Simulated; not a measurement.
# linear In chain: how converged is the conductance?

Wanted: the settings that a converged conductance needs.

Program: an electronic-structure code. Level of theory: DFT PBE, plane waves, PAW; relaxation of a chain's period, in the first sound run; inputs show where later runs differ. Results are calculated unless marked as measured.

**1. Set-up**

The cell holds 1 atom: 1 In. Cell: a = 7.500 Å, b = 7.500 Å, c = 2.641 Å, α = 90.0°, β = 90.0°, γ = 90.0°. Vacuum lies along a and b. The structure's axis is c.

**2. The relaxed wire**

Band widths follow the bond lengths, so the chain is relaxed first. The atoms and the third cell vector are free; the box across stays fixed as vacuum. Moments are seeded so that a magnetic state can form if it lies lower. A Fermi-Dirac smearing is set since the result may be a metal. The pressure printed is a third of the stress's trace over the whole box, vacuum included; only the stress along the axis is relaxed.

Input file input.yaml:

```yaml
crystal:
  lattice:
    - [7.5, 0.0, 0.0]
    - [0.0, 7.5, 0.0]
    - [0.0, 0.0, 2.6412]
  atoms:
    - { symbol: In, position: [0.5, 0.5, 0.0], spin: 0.5 }
magnetization:
  spin_polarized: true
kpoints:
  mp_grid: { grid: [1, 1, 31] }
scf:
  occupations: { method: fermi_dirac, width: 0.05 }
hamiltonian:
  xc: pbe
relax:
  cell: { fix: [a, b, alpha, beta, gamma] }
  max_steps: 60
```

The run is started by

```
$ dft run input.yaml --threads 4 --pin off --max-ram 8192MiB --backend cpu --events-out ev --progress --plain --runs-dir out
```

Numbers of over 12 decimals in the logs are rounded to 6 here.

Log:

```text
Engine: dft, aarch64-unknown-linux-gnu
Pseudopotentials: kind: paw
Pseudopotential: In, paw, valence charge 13, recommended cutoff 420 eV (normal), In.paw
Functional definition: PBE
  parameter kappa = 0.804
  parameter beta = 0.066725
  exchange = pbe_x(kappa = kappa, mu = beta*pi^2/3)
  correlation = pbe_c(beta = beta)
Crystal: 1 atoms, lattice volume = 148.567 Å³
Basis set: ecut = 420 eV, 2929 PW (Γ), exchange–correlation on 108×108×36 points (8 copies of the dense FFT grid, shifted against one another)
Bands: 11, of which v1, the nominal top of the filled ones, is band 7 counted from 1 (6 counted from 0)
Symmetry: 16 space group operations
Space group: P4/mmm (ITA 123), of the structure as read, at distance tolerance 5.3e-5 Å
Magnetic group: BNS 123.339 (UNI 999), of the structure as read, at distance tolerance 5.3e-5 Å
k-points: 16 of 31
Non-local potential: In, projectors of the file, l = 0: 2, l = 1: 2, l = 2: 2, l = 3: 2
PAW form: soft (Blöchl's): semilocal exchange-correlation on the pseudo side does not see the compensation charge
PAW one-centre angular grid: In, 590 points (default); XC on 64 Gauss nodes
Initial density: superposition of atomic densities (neutral atoms: chi_scale 0, normalization atom)
Starting moments: Σ|m| = 0.5 μB on 1 of 1 site
Initial wavefunctions: pseudopotential atomic-orbital guess
Functional: x = pbe(κ = 0.804, μ = 0.219515), c = pbe(β = 0.066725)
iter 1 solved again at ethr=1.43e-3 eV; its pass at ethr=3.10e-3 eV (dr2=1.86e-1 eV) is discarded
SCF iter   1: F=—  HF=-5596.550849 eV  |F-HF|=—  |Δ(HF+E_count)|=         —  Δρ=1.19e-2 (↑1.19e-2 ↓1.04e-2)  dr2=1.89e-1  dr2_m=1.41e-1  M=0.083 μB ∫|m|=0.083 μB  β_m=0.30  ethr=1.43e-3  ⟨swp⟩=1.0  Hψ=2921  notcnv=0
preconditioner: auto → LDOS  [metal: Δε(μ)=0.072 eV  Ē_g=16.227 eV  σ=0.050 eV  W_gap=0.33  n_scr=12 (ndim 8)  ℏωp=11.0 eV  f_vac=0.601  D(μ)=1.51/eV (n_scr^D=8)]
spin=Collinear: LDOS preconditioning applied to the charge; magnetization (m = ρ↑ − ρ↓) channel mixes plain (no charge-response kernel on spin).
SCF iter   2: F=—  HF=-5596.533655 eV  |F-HF|=—  |Δ(HF+E_count)|=   1.72e-2  Δρ=7.96e-3 (↑7.96e-3 ↓7.76e-3)  dr2=9.62e-2  dr2_m=7.08e-2  M=0.070 μB ∫|m|=0.070 μB  β_m=0.30  ethr=1.43e-3  ⟨swp⟩=1.9  Hψ=430  notcnv=0
SCF iter   3: F=—  HF=-5596.512894 eV  |F-HF|=—  |Δ(HF+E_count)|=   2.08e-2  Δρ=5.91e-3 (↑4.49e-3 ↓5.91e-3)  dr2=1.06e-2  dr2_m=3.56e-2  M=0.060 μB ∫|m|=0.060 μB  β_m=0.30  ethr=7.40e-4  ⟨swp⟩=2.7  Hψ=712  notcnv=0
SCF iter   4: F=—  HF=-5596.518912 eV  |F-HF|=—  |Δ(HF+E_count)|=   6.02e-3  Δρ=3.93e-3 (↑3.93e-3 ↓3.39e-3)  dr2=2.87e-3  dr2_m=1.79e-2  M=0.052 μB ∫|m|=0.052 μB  β_m=0.30  ethr=8.12e-5  ⟨swp⟩=2.0  Hψ=705  notcnv=0
SCF iter   5: F=—  HF=-5596.520765 eV  |F-HF|=—  |Δ(HF+E_count)|=   1.85e-3  Δρ=2.71e-3 (↑2.71e-3 ↓2.48e-3)  dr2=9.77e-4  dr2_m=9.04e-3  M=0.045 μB ∫|m|=0.045 μB  β_m=0.30  ethr=2.21e-5  ⟨swp⟩=2.9  Hψ=592  notcnv=0
SCF iter   6: F=—  HF=-5596.522012 eV  |F-HF|=—  |Δ(HF+E_count)|=   1.25e-3  Δρ=1.84e-3 (↑1.84e-3 ↓1.83e-3)  dr2=5.06e-5  dr2_m=4.56e-3  M=0.039 μB ∫|m|=0.039 μB  β_m=0.30  ethr=7.52e-6  ⟨swp⟩=2.4  Hψ=599  notcnv=0
SCF iter   7: F=—  HF=-5596.522606 eV  |F-HF|=—  |Δ(HF+E_count)|=   5.94e-4  Δρ=1.30e-3 (↑1.30e-3 ↓1.30e-3)  dr2=1.87e-5  dr2_m=2.30e-3  M=0.034 μB ∫|m|=0.035 μB  β_m=0.30  ethr=3.89e-7  ⟨swp⟩=1.7  Hψ=421  notcnv=0
Mixer restart at iter 7: flushing history
spin-set hold released at iteration 7 (site moments contracting): the magnetisation degrees of freedom join the quasi-Newton model from the next iteration; the mixer history was flushed
SCF iter   8: F=—  HF=-5596.522915 eV  |F-HF|=—  |Δ(HF+E_count)|=   3.09e-4  Δρ=9.28e-4 (↑9.28e-4 ↓9.26e-4)  dr2=1.11e-5  dr2_m=1.17e-3  M=0.030 μB ∫|m|=0.030 μB  β_m=0.65  ethr=1.44e-7  ⟨swp⟩=1.3  Hψ=372  notcnv=0
SCF iter   9: F=—  HF=-5596.523336 eV  |F-HF|=—  |Δ(HF+E_count)|=   4.21e-4  Δρ=6.13e-5 (↑5.54e-5 ↓6.13e-5)  dr2=5.36e-7  dr2_m=4.58e-6  M=0.015 μB ∫|m|=0.016 μB  β_m=0.82  ethr=8.54e-8  ⟨swp⟩=2.5  Hψ=676  notcnv=0
SCF iter  10: F=—  HF=-5596.523368 eV  |F-HF|=—  |Δ(HF+E_count)|=   3.24e-5  Δρ=4.13e-5 (↑3.81e-5 ↓4.13e-5)  dr2=1.28e-7  dr2_m=2.14e-6  M=0.010 μB ∫|m|=0.011 μB  β_m=0.91  ethr=4.13e-9  ⟨swp⟩=2.6  Hψ=598  notcnv=0
SCF iter  11: F=—  HF=-5596.523395 eV  |F-HF|=—  |Δ(HF+E_count)|=   2.68e-5  Δρ=5.11e-6 (↑5.11e-6 ↓4.10e-6)  dr2=4.28e-8  dr2_m=1.63e-8  M=0.001 μB ∫|m|=0.001 μB  β_m=0.96  ethr=7.69e-10  ⟨swp⟩=5.8  Hψ=1253  notcnv=0
SCF iter  12: F=—  HF=-5596.523395 eV  |F-HF|=—  |Δ(HF+E_count)|=   2.28e-7  Δρ=2.51e-6 (↑2.51e-6 ↓2.46e-6)  dr2=3.06e-8  dr2_m=9.03e-10  M=0.000 μB ∫|m|=0.000 μB  β_m=0.82  ethr=3.29e-10  ⟨swp⟩=4.0  Hψ=1037  notcnv=0
SCF iter  13: F=—  HF=-5596.523395 eV  |F-HF|=—  |Δ(HF+E_count)|=  3.88e-10  Δρ=5.69e-7 (↑5.69e-7 ↓3.07e-7)  dr2=1.51e-9  dr2_m=1.29e-10  M=0.000 μB ∫|m|=0.000 μB  β_m=0.91  ethr=2.36e-10  ⟨swp⟩=3.8  Hψ=941  notcnv=0
SCF iter  14: F=-5596.523395 eV  HF=-5596.523395 eV  |F-HF|=2.46e-11  |Δ(HF+E_count)|=   2.28e-9  Δρ=8.33e-8 (↑8.33e-8 ↓6.34e-8)  dr2=7.84e-11  dr2_m=1.45e-12  M=0.000 μB ∫|m|=0.000 μB  ethr=1.16e-11  ⟨swp⟩=3.0  Hψ=813  notcnv=0
WARN: the starting moments were not kept: the SCF closed with an absolute magnetisation of 4.6e-6 μB, where they sum to 0.5 μB in size (1 site). That is at most 0.1 of that sum. Measured as dr2_m measures the in/out step, that magnetisation stands 1.1e-12 eV from none, at or under the dr2_threshold of 1.0e-7 eV: it is no larger than a step whose dr2_m would equal this threshold. The system may hold no moment; this SC [...]
SCF 1 converged in 14 iterations: F = -5596.523395 eV  dr2 = 7.84e-11
  greatest PAW one-centre occupation: 0.982 electrons in one spin orbital (limit 2), on the In atom at site 0 (counted from 0), in its partial waves of l = 2
relax step   1: F+E_penalty+E_count = -5596.52339507 eV  Δ(F+E_penalty+E_count) = +0.000e0 eV  max|allowed force component| = 0.000e0 eV/Å  Δτ_max = 0.0000 Å  P = +0.879 GPa  Ω = 148.567 Å³  fix = [a, b, alpha, beta, gamma]  reactions: a +0.205, b +0.205 GPa  (14 SCF iters, dr2 threshold 1.00e-7 eV, accepted)
Crystal: 1 atoms, lattice volume = 154.362 Å³
Basis set: ecut = 420 eV, 3073 PW (Γ), exchange–correlation on 108×108×36 points (8 copies of the dense FFT grid, shifted against one another)
Initial density: handed on by an earlier stage of this run
Starting moments: Σ|m| = 0.5 μB on 1 of 1 site; this step starts from the density that it was given
Initial wavefunctions: those handed on with the density
[...]
SCF iter   9: F=-5596.611584 eV  HF=-5596.611584 eV  |F-HF|=9.52e-10  |Δ(HF+E_count)|=   2.28e-9  Δρ=3.60e-7 (↑3.60e-7 ↓3.59e-7)  dr2=1.38e-13  dr2_m=1.90e-10  M=-0.004 μB ∫|m|=0.004 μB  β_m=0.99  ethr=1.00e-12  ⟨swp⟩=1.0  Hψ=1048  notcnv=0
iter 10 did not close the SCF: its close was put off for a magnetic moment that had not settled (scf_convergence_deferred on its scf_iter line)
SCF iter  10: F=-5596.611584 eV  HF=-5596.611584 eV  |F-HF|=8.76e-10  |Δ(HF+E_count)|=   4.92e-9  Δρ=3.47e-7 (↑3.46e-7 ↓3.47e-7)  dr2=4.58e-13  dr2_m=1.77e-10  M=-0.004 μB ∫|m|=0.004 μB  β_m=1.00  ethr=1.00e-12  ⟨swp⟩=1.0  Hψ=1090  notcnv=0
SCF iter  11: F=-5596.611584 eV  HF=-5596.611584 eV  |F-HF|=6.73e-11  |Δ(HF+E_count)|=   5.93e-8  Δρ=8.50e-8 (↑8.50e-8 ↓8.21e-8)  dr2=5.92e-12  dr2_m=8.74e-12  M=-0.001 μB ∫|m|=0.001 μB  ethr=1.00e-12  ⟨swp⟩=1.0  Hψ=1334  notcnv=0
the starting moments were not kept: the SCF closed with an absolute magnetisation of 9.3e-4 μB, where they sum to 0.5 μB in size (1 site). That is at most 0.1 of that sum. Measured as dr2_m measures the in/out step, that magnetisation stands 4.1e-8 eV from none, at or under the dr2_threshold of 1.0e-7 eV: it is no larger than a step whose dr2_m would equal this threshold.
SCF 3 converged in 11 iterations: F = -5596.611584 eV  dr2 = 5.92e-12
relax step   3: F+E_penalty+E_count = -5596.61158436 eV  Δ(F+E_penalty+E_count) = -3.801e-2 eV  max|allowed force component| = 0.000e0 eV/Å  Δτ_max = 0.0000 Å  P = +0.231 GPa  Ω = 160.757 Å³  energy of the carried Pulay correction = -7.615e-4 eV  fix = [a, b, alpha, beta, gamma]  reactions: a +0.169, b +0.169 GPa  (11 SCF iters, dr2 threshold 1.00e-7 eV, accepted)
[...]
relax step   4: F+E_penalty+E_count = -5596.61289765 eV  Δ(F+E_penalty+E_count) = -1.313e-3 eV  max|allowed force component| = 0.000e0 eV/Å  Δτ_max = 0.0000 Å  P = +0.059 GPa  Ω = 163.556 Å³  energy of the carried Pulay correction = -9.270e-4 eV  fix = [a, b, alpha, beta, gamma]  reactions: a +0.168, b +0.168 GPa  (11 SCF iters, dr2 threshold 1.00e-7 eV, accepted)
[...]
relax step   5: F+E_penalty+E_count = -5596.61343924 eV  Δ(F+E_penalty+E_count) = -5.416e-4 eV  max|allowed force component| = 0.000e0 eV/Å  Δτ_max = 0.0000 Å  P = +0.106 GPa  Ω = 162.690 Å³  energy of the carried Pulay correction = -8.762e-4 eV  fix = [a, b, alpha, beta, gamma]  reactions: a +0.168, b +0.168 GPa  (6 SCF iters, dr2 threshold 6.35e-8 eV, accepted)
Basis set: ecut = 420 eV, 3185 PW (Γ), exchange–correlation on 108×108×40 points (8 copies of the dense FFT grid, shifted against one another)
Initial wavefunctions: pseudopotential atomic-orbital guess (no wavefunctions were taken with the density)
iter 1 solved again at ethr=3.87e-7 eV; its pass at ethr=3.10e-3 eV (dr2=5.03e-5 eV) is discarded
SCF iter   1: F=—  HF=-5596.613847 eV  |F-HF|=—  |Δ(HF+E_count)|=         —  Δρ=2.45e-5 (↑2.45e-5 ↓2.45e-5)  dr2=7.29e-7  dr2_m=2.78e-12  M=0.000 μB ∫|m|=0.000 μB  β_m=0.30  ethr=3.87e-7  ⟨swp⟩=2.8  Hψ=3196  notcnv=0
preconditioner: auto → LDOS  [metal: Δε(μ)=0.107 eV  Ē_g=15.656 eV  σ=0.050 eV  W_gap=0.41  n_scr=12 (ndim 8)  ℏωp=10.5 eV  f_vac=0.627  D(μ)=2.26/eV (n_scr^D=8)]
spin=Collinear: LDOS preconditioning applied to the charge; magnetization (m = ρ↑ − ρ↓) channel mixes plain (no charge-response kernel on spin).
SCF iter   2: F=—  HF=-5596.613848 eV  |F-HF|=—  |Δ(HF+E_count)|=   5.02e-7  Δρ=1.58e-5 (↑1.58e-5 ↓1.58e-5)  dr2=2.64e-7  dr2_m=2.11e-12  M=0.000 μB ∫|m|=0.000 μB  β_m=0.50  ethr=5.61e-9  ⟨swp⟩=2.1  Hψ=558  notcnv=0
SCF iter   3: F=—  HF=-5596.613857 eV  |F-HF|=—  |Δ(HF+E_count)|=   8.61e-6  Δρ=3.55e-6 (↑3.54e-6 ↓3.55e-6)  dr2=1.23e-8  dr2_m=1.38e-12  M=0.000 μB ∫|m|=0.000 μB  β_m=0.59  ethr=2.03e-9  ⟨swp⟩=2.1  Hψ=574  notcnv=0
SCF iter   4: F=—  HF=-5596.613857 eV  |F-HF|=—  |Δ(HF+E_count)|=   2.09e-7  Δρ=3.33e-7 (↑3.32e-7 ↓3.33e-7)  dr2=2.36e-10  dr2_m=1.29e-12  M=0.000 μB ∫|m|=0.000 μB  β_m=0.77  ethr=9.43e-11  ⟨swp⟩=2.0  Hψ=570  notcnv=0
SCF iter   5: F=—  HF=-5596.613859 eV  |F-HF|=—  |Δ(HF+E_count)|=   2.40e-6  Δρ=7.55e-8 (↑7.55e-8 ↓6.02e-8)  dr2=8.55e-11  dr2_m=1.24e-12  M=0.000 μB ∫|m|=0.000 μB  β_m=0.89  ethr=1.81e-12  ⟨swp⟩=3.4  Hψ=656  notcnv=0
SCF iter   6: F=—  HF=-5596.613859 eV  |F-HF|=—  |Δ(HF+E_count)|=  9.01e-10  Δρ=4.99e-8 (↑4.99e-8 ↓2.88e-8)  dr2=3.42e-11  dr2_m=1.25e-12  M=0.000 μB ∫|m|=0.000 μB  β_m=0.94  ethr=1.00e-12  ⟨swp⟩=2.0  Hψ=412  notcnv=0
SCF iter   7: F=-5596.613859 eV  HF=-5596.613859 eV  |F-HF|=8.19e-12  |Δ(HF+E_count)|=  1.66e-10  Δρ=3.54e-8 (↑3.54e-8 ↓2.64e-8)  dr2=3.45e-12  dr2_m=1.30e-12  M=0.000 μB ∫|m|=0.000 μB  ethr=1.00e-12  ⟨swp⟩=3.5  Hψ=1335  notcnv=0
the starting moments were not kept: the SCF closed with an absolute magnetisation of 4.8e-4 μB, where they sum to 0.5 μB in size (1 site). That is at most 0.1 of that sum.
SCF 6 converged in 7 iterations: F = -5596.613859 eV  dr2 = 3.45e-12
relax step   6: F+E_penalty+E_count = -5596.61385917 eV  Δ(F+E_penalty+E_count) = -4.199e-4 eV  max|allowed force component| = 0.000e0 eV/Å  Δτ_max = 0.0000 Å  P = +0.104 GPa  Ω = 162.690 Å³  fix = [a, b, alpha, beta, gamma]  reactions: a +0.167, b +0.167 GPa  stress off target by 2.34e-2 GPa on what of the cell is left free  SCF on the basis re-selected at this cell (its energy is not comparable with the rows above)  (7 SCF iters)
basis re-selected at this cell: Δ(F+E_penalty+E_count) = -4.199e-4 eV, ΔP = -0.003 GPa vs the last step (what re-selecting the basis moved, of the pressure what is left beyond the Pulay correction that the steps carried, after the strain that the cell walked since its last selection, with what the two solves' SCF thresholds leave and, on support functions, any second-order correction that the steps lacked; it is no measure of the basis error at this ecutwfc). The dense FFT grid was sized anew with the basis: this SCF ran on 54×54×20 points, the steps before it on 54×54×18, so part of this shift can come from that change (see relax.cell in the input reference). [rest of the remark cut]
SCF converged after 7 iterations
Magnetization: 0.0005 μB (6.5002 up, 6.4998 down)
Absolute magnetization: 0.0005 μB (∫|ρ↑−ρ↓|, with the PAW one-centre terms)
Spin contamination: 0.0000 ħ² per cell (⟨S²⟩ above its minimum at these occupations)
Per-site moments (μB) at R_I (Å): [(9.977878244414392e-5, 1.193062)]
Free energy (F): -5596.613859 eV
Harris-Foulkes:  -5596.613859 eV  (|F-HF|=8.19e-12)
Internal energy: -5596.595182 eV  (E = F + TS)
E sigma→0 (E₀):  -5596.604521 eV
Entropy (-TS):   -0.018677 eV (-18.677 meV/atom)
Fermi energy:    -1.149512 eV
--- Per-component energies (eV) ---
  E_band       = -173.940004
  E_kinetic    = 239.867277
  E_local      = -2491.471903  (includes V_loc(G=0)·N_el)
  E_nonlocal   = 365.517715
  E_hartree    = 1053.626956
  E_xc         = -214.760055
  E_vxc        = -98.067689  (∫ρ·V_xc dr)
  E_paw        = -4150.887999  (= ΣΔE_a)
  E_vpaw       = -297.039237  (= ΣTr[D̂ρ^β])
  E_aug_tail   = 0.000026  (compensation charges beyond the density's cutoff)
  E_ewald      = -398.487198
  E_smearing   = -0.018677  (= −TS)
  E_closure    = 0.000000  (closes the sum)
  Σ components = -5596.613859   (vs F -5596.613859, Δ=0.00e0)
--- Forces (eV/Å), atoms counted from 1 ---
  atom   1  In     0.00000000    -0.00000000     0.00000000
  max |Σ_I F_I| component: 6.31e-29 eV/Å
--- Stress (GPa, compression-positive) ---
        0.166979       0.000000       0.000000
        0.000000       0.166979       0.000000
        0.000000       0.000000      -0.023359
  P = ⅓ Tr σ = 0.1035 GPa (1.035 kbar)
--- Relaxed structure (5 steps of the walk, 5 accepted, 1 SCFs on fresh bases) ---
  F+E_penalty+E_count = -5596.61385917 eV   max|allowed force component| = 0.000e0 eV/Å   (the final SCF, on the basis selected at the relaxed cell)
  cell:  # Å, volume = 162.6903 Å³
    - [7.5, 0.0, 0.0]
    - [0.0, 7.5, 0.0]
    - [0.0, 0.0, 2.892272]
  atoms:
    - { symbol: In, position: [0.5, 0.5, 0.0] }
```

Wall time 8.8 s (4 threads of Arm Neoverse V1, shared host); peak memory 0.41 GiB; 32 s of CPU time.

Relaxation path:

```csv
step,energy less that of the first step (eV),largest force component (eV/Å),pressure (GPa),volume (Å³)
1,0.0000,0.0000,0.88,148.57
2,-0.0502,0.0000,0.51,154.36
3,-0.0882,0.0000,0.23,160.76
4,-0.0895,0.0000,0.06,163.56
5,-0.0900,0.0000,0.11,162.69
6*,-0.0905,0.0000,0.10,162.69
```

Relaxation steps marked * repeat the geometry before them on a plane-wave basis chosen anew for their cell, so energy and pressure can jump there.

```csv
cell as run,before,after,change
c (Å),2.641,2.892,+9.5 %
```

The relaxed structure:

```cif
data_structure
_symmetry_space_group_name_H-M 'P 1'
_symmetry_Int_Tables_number 1
_cell_length_a 7.5000
_cell_length_b 7.5000
_cell_length_c 2.8923
_cell_angle_alpha 90.000
_cell_angle_beta 90.000
_cell_angle_gamma 90.000
_cell_volume 162.69
loop_
_atom_site_label
_atom_site_type_symbol
_atom_site_fract_x
_atom_site_fract_y
_atom_site_fract_z
_atom_site_occupancy
In1 In 0.50000 0.50000 0.00000 1
```

This step gave:

```
energy at zero smearing    : -5596.6045 eV
cell length along the wire : 2.892 Å
```

The cell's length comes to 2.892 Å with no moment.

[end of part 1 of 4]

[Logs are printed without paths, hosts, clocks, repeated set-up lines and the standing remarks that a program may print on its own settings, such as how far it seeks lower states.]

[Hosts, paths, dates, database ids (printed as entryN), source tags and the programs' standing remarks are cut or masked in the printed files.]
